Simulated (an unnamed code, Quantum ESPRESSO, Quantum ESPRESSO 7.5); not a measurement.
# F-SnSn-F chair, 1 layer: biaxial strain by an ASE script

How do the band edges of F-SnSn-F chair, 1 layer move against the vacuum when the sheet is stretched?

Main program and level: Quantum ESPRESSO 7.5; plane-wave DFT, PBE, GBRV ultrasoft pseudopotentials (geometry by the unnamed code with PAW datasets; geometry under PBE).

### Step 1. Starting point

The cell holds 4 atoms: 2 F and 2 Sn. Its edges and angles: a = 4.587 Å, b = 4.587 Å, c = 19.847 Å, α = 90.0°, β = 90.0°, γ = 120.0°. Vacuum lies along c.

This sheet is a model structure: its symmetry is held, and its stability is not tested here.

### Step 2. Geometry from the unnamed code

The geometry comes first, from a plane-wave PAW code, so that the later runs on this slab share one structure.

File input.yaml:

```yaml
crystal:
  lattice:
    - [4.587, 0.0, 0.0]
    - [-2.2935, 3.9724585272, 0.0]
    - [0.0, 0.0, 19.8466666667]
  atoms:
    - { symbol: F, position: [0.6666666667, 0.3333333333, 0.377897212] }
    - { symbol: Sn, position: [0.6666666667, 0.3333333333, 0.47665435] }
    - { symbol: Sn, position: [0.3333333333, 0.6666666667, 0.52334565] }
    - { symbol: F, position: [0.3333333333, 0.6666666667, 0.622102788] }
kpoints:
  mp_grid: { grid: [6, 6, 1] }
hamiltonian:
  xc: pbe
scf:
  occupations: { method: fermi_dirac, width: 0.05 }
  convergence: { dr2_threshold: 1.0e-08 }
efield:
  axis: 3
  dipole_correction: true
  ramp_position: 0.97
  ramp_width: 0.04
relax:
  f_tol: 0.01
  cell: { fix: [c, alpha, beta] }
output:
  write_potential: true
  write_density: true
  volumetric_format: npy
```

The run is started by

```sh
$ dft run input.yaml --threads 4 --pin off --max-ram 8192MiB --backend cpu --events-out ev --progress --plain --runs-dir out
```

Numbers of over 12 decimals in the logs are rounded to 6 here.

Log:

```text
Warning: relax.cell: scf.convergence.dr2_threshold = 1e-8 eV is looser than the 4e-10 eV advised for a relaxation that steers and ends on the stress (1e-10 eV for each atom of the cell: 4). What an SCF threshold leaves in a stress goes as its square root, and in the free energy as the threshold itself, and one threshold admits the most on a small cell: [figures from the program's tests cut] Set scf.convergence.dr2_threshold to 4e-10 eV or tighter. The threshold is an SCF's pass mark: one that does not reach it within its budget of iterations ends unconverged, or closes short of it on a stop that the run arms, and scf.convergence.dr2_threshold's page says what that costs each kind of run
Engine: dft, aarch64-unknown-linux-gnu
Pseudopotentials: kind: paw
Pseudopotential: F, paw, valence charge 7, recommended cutoff 420 eV (normal), F.paw
Pseudopotential: Sn, paw, valence charge 14, recommended cutoff 420 eV (normal), Sn.paw
Functional definition: PBE
  parameter kappa = 0.804
  parameter beta = 0.066725
  exchange = pbe_x(kappa = kappa, mu = beta*pi^2/3)
  correlation = pbe_c(beta = beta)
Crystal: 4 atoms, lattice volume = 361.639 Å³
Basis set: ecut = 420 eV, 7153 PW (Γ), exchange–correlation on 64×64×270 points (8 copies of the dense FFT grid, shifted against one another)
Bands: 26, of which v1, the nominal top of the filled ones, is band 21 counted from 1 (20 counted from 0)
Symmetry: 6 space group operations
k-points: 7 of 36 (time reversal used)
Non-local potential: F, projectors of the file, l = 0: 2, l = 1: 2, l = 2: 1
Non-local potential: Sn, projectors of the file, l = 0: 2, l = 1: 2, l = 2: 2, l = 3: 2
PAW form: soft (Blöchl's): semilocal exchange-correlation on the pseudo side does not see the compensation charge
PAW one-centre angular grid: F, 110 points (default); XC on 64 Gauss nodes
PAW one-centre angular grid: Sn, 590 points (default); XC on 64 Gauss nodes
Initial density: superposition of atomic densities (neutral atoms: chi_scale 0, normalization atom), corrected by the library's trained network
Initial wavefunctions: pseudopotential atomic-orbital guess
Functional: x = pbe(κ = 0.804, μ = 0.219515), c = pbe(β = 0.066725)
SCF iter   1: F=—  HF=-13664.627387 eV  |F-HF|=—  |Δ(HF+E_count)|=         —  Δρ=4.03e-3  dr2=1.10e-1  ethr=1.77e-3  p=-0.000 e·Å  D=-5.90e-5 V/Å  ΔV_dip=0.00 eV  dr2_dipole=3.72e-8  V_vac-E_F(+/−)=7.12/7.12 eV  ⟨swp⟩=11.0  Hψ=1154  notcnv=0
efield: sawtooth ramp at fractional position 0.9700 (set: `efield.ramp_position`, or a place that a band, a saddle search or an elastic batch's reference lends), width 0.0400; the density the first Hamiltonian is built on has a dipole p = -0.000 e·Å; the dipole correction subtracts the counter field D = -5.90e-5 V/Å, which shifts the + side's vacuum level by +0.00 eV against the − side's; the planar-averaged density in the ramp window peaks in size at 4.1e-6 e/Å³
preconditioner: auto → LDOS  [insulator: Δε(μ)=0.255 eV  Ē_g=18.067 eV  σ=0.050 eV  W_gap=0.85  n_scr=54 (ndim 8)  ℏωp=12.7 eV  f_vac=0.712  D(μ)=0.21/eV (n_scr^D=2)  ε∞_Penn≈1.5  β→1.0]
SCF iter   2: F=—  HF=-13664.645654 eV  |F-HF|=—  |Δ(HF+E_count)|=   1.83e-2  Δρ=7.57e-3  dr2=2.04e-1  ethr=2.62e-4  p=-0.000 e·Å  D=-1.95e-4 V/Å  ΔV_dip=0.00 eV  dr2_dipole=8.33e-7  V_vac-E_F(+/−)=6.37/6.37 eV  ⟨swp⟩=3.9  Hψ=497  notcnv=0  defer=2
SCF iter   3: F=—  HF=-13664.595651 eV  |F-HF|=—  |Δ(HF+E_count)|=   5.00e-2  Δρ=5.68e-4  dr2=1.34e-3  ethr=2.62e-4  p=-0.000 e·Å  D=-6.48e-5 V/Å  ΔV_dip=0.00 eV  dr2_dipole=4.83e-8  V_vac-E_F(+/−)=6.61/6.61 eV  ⟨swp⟩=3.4  Hψ=357  notcnv=0  defer=2
SCF iter   4: F=—  HF=-13664.595349 eV  |F-HF|=—  |Δ(HF+E_count)|=   3.02e-4  Δρ=1.42e-4  dr2=8.15e-5  ethr=3.20e-6  p=0.000 e·Å  D=9.71e-7 V/Å  ΔV_dip=-0.00 eV  dr2_dipole=1.98e-9  V_vac-E_F(+/−)=6.66/6.66 eV  ⟨swp⟩=2.0  Hψ=343  notcnv=0  defer=2
SCF iter   5: F=—  HF=-13664.595712 eV  |F-HF|=—  |Δ(HF+E_count)|=   3.63e-4  Δρ=4.06e-5  dr2=3.25e-6  ethr=1.94e-7  p=-0.000 e·Å  D=-9.32e-6 V/Å  ΔV_dip=0.00 eV  dr2_dipole=2.72e-9  V_vac-E_F(+/−)=6.66/6.66 eV  ⟨swp⟩=2.0  Hψ=328  notcnv=0  defer=2
SCF iter   6: F=—  HF=-13664.595815 eV  |F-HF|=—  |Δ(HF+E_count)|=   1.03e-4  Δρ=6.08e-6  dr2=8.37e-8  ethr=7.73e-9  p=0.000 e·Å  D=3.49e-6 V/Å  ΔV_dip=-0.00 eV  dr2_dipole=1.42e-9  V_vac-E_F(+/−)=6.66/6.66 eV  ⟨swp⟩=2.0  Hψ=328  notcnv=0  defer=2
SCF iter   7: F=—  HF=-13664.595816 eV  |F-HF|=—  |Δ(HF+E_count)|=   4.54e-7  Δρ=2.58e-6  dr2=2.87e-8  ethr=2.38e-11  p=-0.000 e·Å  D=-8.91e-6 V/Å  ΔV_dip=0.00 eV  dr2_dipole=3.12e-9  V_vac-E_F(+/−)=6.66/6.66 eV  ⟨swp⟩=10.1  Hψ=1275  notcnv=0
SCF iter   8: F=-13664.595816 eV  HF=-13664.595816 eV  |F-HF|=5.64e-9  |Δ(HF+E_count)|=   2.67e-8  Δρ=6.42e-7  dr2=1.69e-9  ethr=2.38e-11  p=0.000 e·Å  D=4.65e-7 V/Å  ΔV_dip=-0.00 eV  dr2_dipole=2.08e-10  V_vac-E_F(+/−)=6.66/6.66 eV  ⟨swp⟩=9.1  Hψ=1201  notcnv=0
SCF 1 converged in 8 iterations: F = -13664.595816 eV  dr2 = 1.69e-9
  greatest PAW one-centre occupation: 0.992 electrons in one spin orbital (limit 2), on the Sn atom at site 1 (counted from 0), in its partial waves of l = 2
relax step   1: F+E_penalty+E_count = -13664.59581560 eV  Δ(F+E_penalty+E_count) = +0.000e0 eV  max|allowed force component| = 2.418e-1 eV/Å  Δτ_max = 0.0000 Å  P = +0.723 GPa  Ω = 361.639 Å³  fix = [c, alpha, beta]  reactions: c -0.600 GPa  (8 SCF iters, accepted)
Crystal: 4 atoms, lattice volume = 389.383 Å³
Basis set: ecut = 420 eV, 7513 PW (Γ), exchange–correlation on 64×64×270 points (8 copies of the dense FFT grid, shifted against one another)
Initial density: handed on by an earlier stage of this run
Initial wavefunctions: those handed on with the density
iter 1 solved again at ethr=9.48e-4 eV; its pass at ethr=3.10e-3 eV (dr2=3.98e-1 eV) is discarded
SCF iter   1: F=—  HF=-13664.914116 eV  |F-HF|=—  |Δ(HF+E_count)|=         —  Δρ=1.70e-2  dr2=3.98e-1  ethr=9.48e-4  p=0.000 e·Å  D=1.80e-6 V/Å  ΔV_dip=-0.00 eV  dr2_dipole=7.64e-11  V_vac-E_F(+/−)=7.09/7.09 eV  ⟨swp⟩=1.0  Hψ=1260  notcnv=0
efield: sawtooth ramp at fractional position 0.9700 (set: `efield.ramp_position`, or a place that a band, a saddle search or an elastic batch's reference lends), width 0.0400; the density the first Hamiltonian is built on has a dipole p = 0.000 e·Å; the dipole correction subtracts the counter field D = 1.80e-6 V/Å, which shifts the + side's vacuum level by -0.00 eV against the − side's; the planar-averaged density in the ramp window peaks in size at 8.2e-7 e/Å³
[...]
relax step   7: F+E_penalty+E_count = -13664.96827700 eV  Δ(F+E_penalty+E_count) = -7.441e-2 eV  max|allowed force component| = 2.633e-3 eV/Å  Δτ_max = 0.0000 Å  P = +0.228 GPa  Ω = 415.910 Å³  fix = [c, alpha, beta]  reactions: c -0.002 GPa  stress off target by 3.42e-1 GPa on what of the cell is left free  SCF on the basis re-selected at this cell (its energy is not comparable with the rows above)  (6 SCF iters)
relax step   8: F+E_penalty+E_count = -13664.97862463 eV  Δ(F+E_penalty+E_count) = -1.035e-2 eV  max|allowed force component| = 8.077e-3 eV/Å  Δτ_max = 0.0153 Å  P = +0.077 GPa  Ω = 427.493 Å³  energy of the carried Pulay correction = -5.857e-3 eV  fix = [c, alpha, beta]  reactions: c +0.004 GPa  (7 SCF iters, accepted)
relax step   9: F+E_penalty+E_count = -13664.97432030 eV  Δ(F+E_penalty+E_count) = +4.304e-3 eV  max|allowed force component| = 5.224e-2 eV/Å  Δτ_max = 0.0251 Å  P = +0.018 GPa  Ω = 435.510 Å³  energy of the carried Pulay correction = -1.071e-2 eV  fix = [c, alpha, beta]  reactions: c +0.064 GPa  (7 SCF iters, accepted)
relax step  10: F+E_penalty+E_count = -13664.97701538 eV  Δ(F+E_penalty+E_count) = -2.695e-3 eV  max|allowed force component| = 1.962e-3 eV/Å  Δτ_max = 0.0203 Å  P = +0.000 GPa  Ω = 433.805 Å³  energy of the carried Pulay correction = -9.616e-3 eV  fix = [c, alpha, beta]  reactions: c +0.006 GPa  (7 SCF iters, accepted)
iter 1 solved again at ethr=2.43e-7 eV; its pass at ethr=3.10e-3 eV (dr2=1.02e-4 eV) is discarded
SCF iter   1: F=—  HF=-13664.987738 eV  |F-HF|=—  |Δ(HF+E_count)|=         —  Δρ=1.89e-4  dr2=2.42e-5  ethr=2.43e-7  p=0.000 e·Å  D=2.82e-6 V/Å  ΔV_dip=-0.00 eV  dr2_dipole=2.14e-14  V_vac-E_F(+/−)=6.90/6.90 eV  ⟨swp⟩=3.9  Hψ=1550  notcnv=0
efield: sawtooth ramp at fractional position 0.9700 (set: `efield.ramp_position`, or a place that a band, a saddle search or an elastic batch's reference lends), width 0.0400; the density the first Hamiltonian is built on has a dipole p = 0.000 e·Å; the dipole correction subtracts the counter field D = 2.82e-6 V/Å, which shifts the + side's vacuum level by -0.00 eV against the − side's; the planar-averaged density in the ramp window peaks in size at 2.1e-6 e/Å³
preconditioner: auto → LDOS  [insulator: Δε(μ)=1.005 eV  Ē_g=16.855 eV  σ=0.050 eV  W_gap=0.51  n_scr=52 (ndim 8)  ℏωp=11.0 eV  f_vac=0.740  D(μ)=0.58/eV (n_scr^D=2)  ε∞_Penn≈1.4  β→1.0]
SCF iter   2: F=—  HF=-13664.987838 eV  |F-HF|=—  |Δ(HF+E_count)|=   9.97e-5  Δρ=1.44e-4  dr2=5.26e-5  ethr=5.76e-8  p=0.000 e·Å  D=2.79e-6 V/Å  ΔV_dip=-0.00 eV  dr2_dipole=3.75e-14  V_vac-E_F(+/−)=6.90/6.90 eV  ⟨swp⟩=2.3  Hψ=337  notcnv=0
SCF iter   3: F=—  HF=-13664.987827 eV  |F-HF|=—  |Δ(HF+E_count)|=   1.11e-5  Δρ=4.20e-5  dr2=5.09e-6  ethr=5.76e-8  p=0.000 e·Å  D=2.81e-6 V/Å  ΔV_dip=-0.00 eV  dr2_dipole=3.84e-14  V_vac-E_F(+/−)=6.90/6.90 eV  ⟨swp⟩=2.1  Hψ=331  notcnv=0
SCF iter   4: F=—  HF=-13664.987817 eV  |F-HF|=—  |Δ(HF+E_count)|=   1.00e-5  Δρ=7.18e-6  dr2=1.52e-7  ethr=1.21e-8  p=0.000 e·Å  D=2.66e-6 V/Å  ΔV_dip=-0.00 eV  dr2_dipole=8.77e-14  V_vac-E_F(+/−)=6.90/6.90 eV  ⟨swp⟩=2.0  Hψ=228  notcnv=0
SCF iter   5: F=-13664.987817 eV  HF=-13664.987817 eV  |F-HF|=7.22e-10  |Δ(HF+E_count)|=   1.14e-7  Δρ=9.25e-7  dr2=2.04e-9  ethr=2.38e-11  p=0.000 e·Å  D=2.76e-6 V/Å  ΔV_dip=-0.00 eV  dr2_dipole=3.48e-14  V_vac-E_F(+/−)=6.90/6.90 eV  ⟨swp⟩=9.6  Hψ=1377  notcnv=0
SCF 11 converged in 5 iterations: F = -13664.987817 eV  dr2 = 2.04e-9
relax step  11: F+E_penalty+E_count = -13664.98781691 eV  Δ(F+E_penalty+E_count) = -1.080e-2 eV  max|allowed force component| = 2.521e-3 eV/Å  Δτ_max = 0.0000 Å  P = +0.012 GPa  Ω = 433.805 Å³  fix = [c, alpha, beta]  reactions: c -0.004 GPa  stress off target by 2.07e-2 GPa on what of the cell is left free  SCF on the basis re-selected at this cell (its energy is not comparable with the rows above)  (5 SCF iters)
basis re-selected at this cell: Δ(F+E_penalty+E_count) = -1.080e-2 eV, ΔP = +0.012 GPa vs the last step (what re-selecting the basis moved, of the pressure what is left beyond the Pulay correction that the steps carried, after the strain that the cell walked since its last selection, with what the two solves' SCF thresholds leave and, on support functions, any second-order correction that the steps lacked; it is no m [...]
WARN: The output density's exchange-correlation potential varies sharply where the density is thin. Do not read a vacuum level from v_tot or v_xc, or from such a field of the output density. On a cell that repeats whose density bears no net charge and no dipole along the vacuum's axis use v_es (v_loc + v_h of the components); under efield.dipole_correction with no amplitude use v_es + v_field, which holds any externa [...]
SCF converged after 5 iterations
Free energy (F): -13664.987817 eV
Harris-Foulkes:  -13664.987817 eV  (|F-HF|=7.22e-10)
Internal energy: -13664.983536 eV  (E = F + TS)
E sigma→0 (E₀):  -13664.985676 eV
Entropy (-TS):   -0.004281 eV (-1.070 meV/atom)
Fermi energy:    -4.143278 eV
Dipole field:    D = 0.000003 V/Å  (p = 0.000006 e·Å, saw-weighted, corrected)
Work function:   Φ+ = 6.9021 eV   Φ− = 6.9021 eV
Levels:          The Fermi level and band energies are counted from a zero that moves with the ramp; work functions are not
--- Per-component energies (eV) ---
  E_band       = -755.812826
  E_kinetic    = 782.789312
  E_local      = -18415.774227  (includes V_loc(G=0)·N_el)
  E_nonlocal   = 82.804272
  E_hartree    = 9016.707711
  E_xc         = -921.489349
  E_vxc        = -392.354770  (∫ρ·V_xc dr)
  E_paw        = -8676.135222  (= ΣΔE_a)
  E_vpaw       = -846.693761  (= ΣTr[D̂ρ^β])
  E_aug_tail   = 0.004093  (compensation charges beyond the density's cutoff)
  E_efield     = 0.000000  (sawtooth field / dipole correction)
  E_vefield    = -0.000022  (∫n·V_field dr)
  E_ewald      = 4466.109872
  E_smearing   = -0.004281  (= −TS)
  E_closure    = 0.000000  (closes the sum)
  Σ components = -13664.987817   (vs F -13664.987817, Δ=0.00e0)
--- Forces (eV/Å), atoms counted from 1 ---
  atom   1  F      0.00000000     0.00000000     0.00251646
  atom   2  Sn     0.00000000     0.00000000    -0.00048604
  atom   3  Sn     0.00000000    -0.00000000     0.00048994
  atom   4  F      0.00000000    -0.00000000    -0.00252088
  max |Σ_I F_I| component: 5.15e-7 eV/Å
--- Stress (GPa, compression-positive) ---
        0.020707       0.000000      -0.000000
        0.000000       0.020707      -0.000000
       -0.000000      -0.000000      -0.003914
  P = ⅓ Tr σ = 0.0125 GPa (0.125 kbar)
--- Band table (eV; the first three rows and the last of 7) ---
  k-point 0: bands = [... 17 lower, -7.4307, -7.4307, -4.9968, -4.1457, -4.1457, -2.2508, -0.7926, -0.7926, ... 1 higher]
  k-point 1: bands = [... 17 lower, -7.4277, -7.3982, -6.0445, -4.4196, -3.1405, -2.0280, -0.6805, -0.1009, ... 1 higher]
  k-point 2: bands = [... 17 lower, -7.4255, -7.3300, -6.7986, -4.8114, -2.8420, -1.5112, 0.7824, 1.0040, ... 1 higher]
  k-point 6: bands = [... 17 lower, -7.4508, -7.1533, -7.1533, -5.6682, -0.3833, -0.3833, -0.0489, -0.0489, ... 1 higher]
--- Relaxed structure (9 steps of the walk, 9 accepted, 2 SCFs on fresh bases) ---
  F+E_penalty+E_count = -13664.98781691 eV   max|allowed force component| = 2.521e-3 eV/Å   (the final SCF, on the basis selected at the relaxed cell)
  cell:  # Å, volume = 433.8047 Å³
    - [5.023865, 0.0, 0]
    - [-2.511933, 4.350795, 0]
    - [0, 0, 19.8466666667]
  atoms:
    - { symbol: F, position: [0.666667, 0.333333, 0.387822] }
    - { symbol: Sn, position: [0.666667, 0.333333, 0.486757] }
    - { symbol: Sn, position: [0.333333, 0.666667, 0.513243] }
    - { symbol: F, position: [0.333333, 0.666667, 0.612178] }
```

Run time: 31 s. Hardware: 4 threads of Arm Neoverse N1, shared host; peak memory 0.68 GiB; 1.9 min of CPU time.

Step by step:

| step | energy less that of the first step (eV) | largest force component (eV/Å) | pressure (GPa) | volume (Å³) |
| --- | --- | --- | --- | --- |
| 1 | 0.0000 | 0.2418 | 0.72 | 361.64 |
| 2 | -0.2278 | 0.1347 | 0.73 | 389.38 |
| 3 | -0.2805 | 0.1172 | -0.27 | 426.91 |
| 4 | -0.2977 | 0.0373 | -0.04 | 416.46 |
| 5 | -0.2981 | 0.0115 | -0.03 | 415.87 |
| 6 | -0.2980 | 0.0002 | -0.04 | 415.91 |
| 7* | -0.3725 | 0.0026 | 0.23 | 415.91 |
| 8 | -0.3828 | 0.0081 | 0.08 | 427.49 |
| 9 | -0.3785 | 0.0522 | 0.02 | 435.51 |
| 10 | -0.3812 | 0.0020 | 0.00 | 433.80 |
| 11* | -0.3920 | 0.0025 | 0.01 | 433.80 |

Relaxation steps marked * repeat the geometry before them on a plane-wave basis chosen anew for their cell, so energy and pressure can jump there.

| cell as run | before | after | change |
| --- | --- | --- | --- |
| a (Å) | 4.587 | 5.024 | +9.5 % |
| b (Å) | 4.587 | 5.024 | +9.5 % |

The atoms that moved most (Å, along periodic axes as changes of fractional coordinates times the final cell, across vacuum about the mean position):

| atom | dx | dy | dz | length |
| --- | --- | --- | --- | --- |
| Sn3 | 0.000 | 0.000 | -0.201 | 0.201 |
| Sn2 | 0.000 | 0.000 | 0.201 | 0.201 |
| F1 | 0.000 | 0.000 | 0.197 | 0.197 |
| F4 | 0.000 | 0.000 | -0.197 | 0.197 |

The relaxed structure:

```cif
data_structure
_symmetry_space_group_name_H-M 'P 1'
_symmetry_Int_Tables_number 1
_cell_length_a 5.0239
_cell_length_b 5.0239
_cell_length_c 19.8467
_cell_angle_alpha 90.000
_cell_angle_beta 90.000
_cell_angle_gamma 120.000
_cell_volume 433.80
loop_
_atom_site_label
_atom_site_type_symbol
_atom_site_fract_x
_atom_site_fract_y
_atom_site_fract_z
_atom_site_occupancy
F1 F 0.66667 0.33333 0.38782 1
Sn2 Sn 0.66667 0.33333 0.48676 1
Sn3 Sn 0.33333 0.66667 0.51324 1
F4 F 0.33333 0.66667 0.61218 1
```

Numbers from this step:

```
free energy                     : -13664.9878 eV
energy at zero smearing         : -13664.9857 eV
smearing term TS                : 0.004281 eV
Fermi energy                    : -4.143 eV
symmetry operations             : 6
work function of the upper face : 6.902 eV
work function of the lower face : 6.902 eV
dipole along the normal         : 6.21e-6 e·Å
```

(Part 1 of 2 ends here.)

[Logs are printed without paths, hosts, clocks, repeated set-up lines and the standing remarks that a program may print on its own settings, such as how far it seeks lower states.]

[Hosts, paths, dates, database ids (printed as entryN), source tags and the programs' standing remarks are cut or masked in the printed files.]

[Maps of the electrostatic potential energy from the unnamed code leave out the sawtooth potential of an applied field or a dipole correction, so their vacuum need not be flat; planar profiles and work functions include it.]
